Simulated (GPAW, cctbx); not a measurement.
# MgSc: deformation density and structure factors from DFT

Aim: compute the bonding part of the density of MgSc, find which reflections carry it, and see how it biases an ordinary refinement.

The structure was built from the caesium chloride structure type, with a starting volume within about 10 % of a database entry's, and then relaxed; it need not be the stable form. All numbers below are calculated.

## Step 1: Find the equilibrium geometry

The density hangs on the geometry, so cell and atoms are relaxed first, with the symmetry held. The cutoff is set higher than for the density because stress converges slowly with plane waves.

Settings: GPAW 26.7.0, PBE, 570 eV, 5×5×5 k-points, Fermi–Dirac width 0.1 eV, BFGS to 0.03 eV/Å.

```text
cell
1.0
     3.552671418    0.000000000    0.000000000
     0.000000000    3.552671418    0.000000000
     0.000000000    0.000000000    3.552671418
Mg Sc
1 1
Direct
0.000000000 0.000000000 0.000000000
0.500000000 0.500000000 0.500000000
```

```console
$ OMP_NUM_THREADS=1 mpirun -n 4 gpaw python run.py > gpaw.log
```

```text
BFGS:    0       -6.422363        0.263175
BFGS:    1       -6.425153        0.219751
BFGS:    2       -6.432101        0.007085
cell  3.5934 3.5934 3.5934  90.00 90.00 90.00
volume 46.399 A^3, largest force 0.000 eV/A, largest stress 0.05 GPa
```

After 2 steps the volume has changed by +3.5 % and the energy by -0.010 eV; the largest stress left is 0.05 GPa. It took 8.9 s on 4 cores of Arm Neoverse V1 (shared host), peak memory 0.63 GiB.

Relaxed structure: Pm-3m (no. 221), a = 3.5934 Å, b = 3.5934 Å, c = 3.5934 Å, α = 90.00°, β = 90.00°, γ = 90.00°.

| atom | mult. | x | y | z |
| --- | --- | --- | --- | --- |
| Sc1 | 1 | 1/2 | 1/2 | 1/2 |
| Mg1 | 1 | 0 | 0 | 0 |

## Step 2: The all-electron density

X-rays see the whole electron density, so the PAW density is rebuilt with its core regions. Subtracting spherical free atoms from the same code cancels the cores and leaves the deformation density Δρ, the part due to bonding.

Settings: PBE, 450 eV, 7×7×7 k-points, Fermi–Dirac width 0.1 eV; primitive cell of 2 atoms.

```console
$ OMP_NUM_THREADS=1 mpirun -n 4 gpaw python run.py > gpaw.log
```

```text
|iter:   1|       0s |   -6.435266 | +0.23 |       |
|iter:   2|       0s |   -6.416467 | -1.26 | -1.45 |
|iter:   3|       0s |   -6.348745 | -1.44 | -1.49 |
...
|iter:   9|       1s |   -6.351474c| -6.22 | -5.19c|
|iter:  10|       2s |   -6.351474c| -7.19 | -5.72c|
|iter:  11|       2s |   -6.351474c| -7.79c| -6.51c|
```

```text
grid (36, 36, 36)  electrons 33.000  moved by bonding 0.269 e
deformation density beyond 0.5 A of the nuclei: max 0.033, min -0.033 e/A^3
atom        x       y       z   Voronoi charge  moment
Sc1    0.5000  0.5000  0.5000      0.030       0.00
Mg2    0.0000  0.0000  0.0000     -0.030       0.00
mean inner potential of superposed free atoms 14.232 V
total magnetic moment 0.000 muB
```

Deformation density in a plane through the shortest contact of the Sc atom at the origin, in 0.01 e/Å³ (clipped at ±99); x from -1.6 to 4.7 Å, y from 2.4 down to -2.4 Å:

```text
  2  -2   0   0  -1  -3  -1  -2  -2   0   1  -1  -2   1   2   0
 -2  -1   1   1   0  -2  -3  -2   0   2   2   0  -1  -2  -2  -1
  0   0   1   1   0   0   0   1   2   2   2   1   0  -1   0   0
  1   1   0  -1  -1  -1   0   2   2   2   1   0  -1   0   1   1
  1   0  -1  -1  -1  -2  -1   1   1   0  -2  -3  -3  -1   1   1
  0  -1  -1   2   .   1  -2   0   0  -2  -2   .  -1  -3   0   0
  0  -1  -1   .   .  -2  -2  -1   0  -3  -1   .   .  -3  -1   0
  0  -1  -2  -1   .   2  -2   0   0  -2  -2   .  -1  -3   0   0
  1   0  -2  -2  -1  -2  -1   1   1   0  -3  -3  -3  -1   1   1
  2   1   0  -1  -1   0   0   1   1   0  -1  -1   0   2   2   2
  2   0   0   0   1   1   1   0   0   0   0   0   2   2   2   1
 -1  -2  -2  -1   1   1   0  -1  -2  -2  -2   0   1   2   1  -1
 -3  -1  -2  -3   0   1  -1  -2   3   0   0  -2   0   1  -1  -3
```

Atoms in or within 0.15 Å of the plane: Sc (0.0, 0.0), Mg (3.1, 0.0) Å. Dots mark points within about 0.45 Å of a nucleus; large values next to them are atomic features.

Mg gains most (-0.03 e) and Sc loses most (+0.03 e), which isn't the order of electronegativity: valence and coordination count too, and Voronoi cells cut space at the midplane whatever the atoms' sizes. Along the shortest contact from the Sc atom at the map's origin, Sc–Mg at 3.11 Å, Δρ is 0.00 e/Å³ at the midpoint: little piles up between the atoms, as is usual in a metallic crystal, which this run finds. Point values carry grid noise of about 0.01 e/Å³. The run needed 11 iterations, 6.1 s.

## Step 3: Structure factors

The Fourier components of Δρ, added to those of the free atoms, give the static X-ray structure factors; the Mott–Bethe relation turns them into the Fourier components V of the potential that fast electrons feel.

```text
static structure factors of the conventional cell: F in electrons, V (Mott-Bethe) in volts
   h  k  l      d  |F| table  |F| free   |F| DFT   change   |V| free  |V| DFT  change %
   0  1  0  3.5934     7.304     7.279     7.279    0.000     2.196    2.195     -0.0
   0  1  1  2.5409    24.010    23.970    23.823   -0.147     5.759    5.853      1.6
   1  1  1  2.0747     5.784     5.785     5.842    0.057     1.367    1.343     -1.8
   0  2  0  1.7967    20.696    20.662    20.711    0.049     3.935    3.919     -0.4
   0  2  1  1.6070     4.846     4.875     4.869   -0.006     1.052    1.054      0.1
   1  2  1  1.4670    18.383    18.364    18.396    0.032     3.111    3.105     -0.2
   0  2  2  1.2705    16.622    16.615    16.624    0.008     2.612    2.611     -0.1
   1  2  2  1.1978     3.925     3.973     3.948   -0.025     0.712    0.716      0.5
   0  3  0  1.1978     3.925     3.973     3.955   -0.018     0.712    0.715      0.4
   0  3  1  1.1363    15.244    15.245    15.247    0.002     2.265    2.264     -0.0
   1  3  1  1.0835     3.737     3.781     3.760   -0.021     0.605    0.608      0.4
   2  2  2  1.0373    14.146    14.150    14.135   -0.015     2.004    2.005      0.1
   0  3  2  0.9966     3.646     3.681     3.660   -0.021     0.522    0.524      0.4
   1  3  2  0.9604    13.256    13.260    13.243   -0.018     1.798    1.800      0.1
```

The largest X-ray change is -0.15 e on 011, 0.6 % of |F|. For electrons V goes as (Z − F)/g², so a change of F counts against Z − F, which is small at low angle and wherever the atoms' terms cancel: |V| of 111 moves by -1.8 % (1.37 to 1.34 V) against +1.0 % in |F|. The last three rows change by 0.02 e or less, against 0.15 e at the top: the effect is concentrated at low angle. The tabulated Hartree–Fock atoms differ from the free DFT atoms by up to 0.05 e, so the choice of reference atom matters too.

## Step 4: Which functional?

The same geometry is run with other functionals, to see whether the bonding signal is larger than the spread between approximations. Free atoms are LDA for LDA and PBE otherwise. Any other changed setting is in the row's label.

| run | ΔF 011 (e) | ΔF 111 (e) | ΔF 020 (e) | q(Mg) (e) | moved (e) | time |
| --- | --- | --- | --- | --- | --- | --- |
| PBE | -0.147 | +0.057 | +0.049 | -0.030 | 0.269 | 6.1 s |
| LDA | -0.135 | +0.057 | +0.043 | -0.022 | 0.249 | 5.9 s |
| revPBE | -0.151 | +0.060 | +0.059 | -0.033 | 0.290 | 6.1 s |
| PBE 300 eV | -0.148 | +0.055 | +0.049 | -0.032 | 0.266 | 4.8 s |
| PBE 650 eV | -0.146 | +0.057 | +0.049 | -0.030 | 0.268 | 8.3 s |
| PBE 3×3×3 | -0.135 | +0.078 | +0.017 | -0.039 | 0.265 | 4.8 s |
| PBE width 1.2 (unsound) | -0.050 | +0.078 | +0.050 | +0.086 | 0.209 | 5.9 s |

At the base's settings ΔF(011) spans -0.151 to -0.135 e, a spread of 11 % of the PBE value; over the three listed reflections the spread is at most 33 %, so the sign holds and the size hangs on the functional. The run marked unsound (smearing far too wide) misses ΔF(011) by 0.097 e. Times are from shared hosts.

## Step 5: Refining ordinary atoms against data with bonding

Routine crystallography fits spherical atoms. To see the bias, intensities are simulated from tabulated atoms plus the DFT change ΔF, so that bonding alone can misfit (2102 reflections of the full sphere, merged to the counts below, to 0.45 Å, 1.5 % proportional noise plus counting noise, assumed isotropic U as listed, Δρ smeared by the mean U) and refined with cctbx over different ranges.

| range | data | R1 | GooF | U Sc1 (true 0.009) | U Mg1 (true 0.0107) | largest shift (Å) | Δρ max, min (e/Å³) |
| --- | --- | --- | --- | --- | --- | --- | --- |
| all data | 78 | 0.0030 | 1.06 | 0.0090 | 0.0107 | 0.0000 | 0.09, -0.05 |
| low resolution, d > 0.84 | 19 | 0.0039 | 1.48 | 0.0091 | 0.0107 | 0.0000 | 0.07, -0.03 |
| high order, d < 0.75 | 55 | 0.0021 | 0.80 | 0.0089 | 0.0106 | 0.0000 | 0.03, -0.03 |
| occupancies free, d > 0.7 | 28 | 0.0034 | 1.33 | 0.0091 | 0.0108 | 0.0000 | 0.07, -0.04 |

With all data GooF is 1.06, diluted by the many high-angle data; the misfit shows at low resolution; the top residual peak, near noise level, lies 1.80 Å from Mg and 1.80 Å from Mg. No U is off by more than 3 s.u. at low resolution. Symmetry fixes every coordinate, so the shifts are zero by construction. With Sc1 held at 1 and the scale free, the other occupancies refine to Mg1 1.001(0.002), within three s.u. of full.

## Step 6: Answer

Bonding moves 0.27 e in the primitive cell of MgSc and changes the structure factors of the conventional cell in the table above by at most 0.15 e (011, 0.6 %), and among reflections above 2 % of the strongest by up to 1.0 % (111). The shortest bond, Sc–Mg, has Δρ = 0.00 e/Å³ at its midpoint, with no localised bond charge. At the base's settings ΔF(011) spans -0.151 to -0.135 e, a spread of 11 % of the PBE value; over the three listed reflections the spread is at most 33 %, so the sign holds and the size hangs on the functional. With all data GooF is 1.06, diluted by the many high-angle data. Limits: static density, frozen cores, no spin–orbit coupling.

[Outputs are excerpts: Python notices, other lines and further rows are left out; steps that failed or that the build refused (PBEsol, TPSS) are not shown.]

[Logs are printed without paths, hosts, clocks, repeated set-up lines and the standing remarks that a program may print on its own settings, such as how far it seeks lower states.]
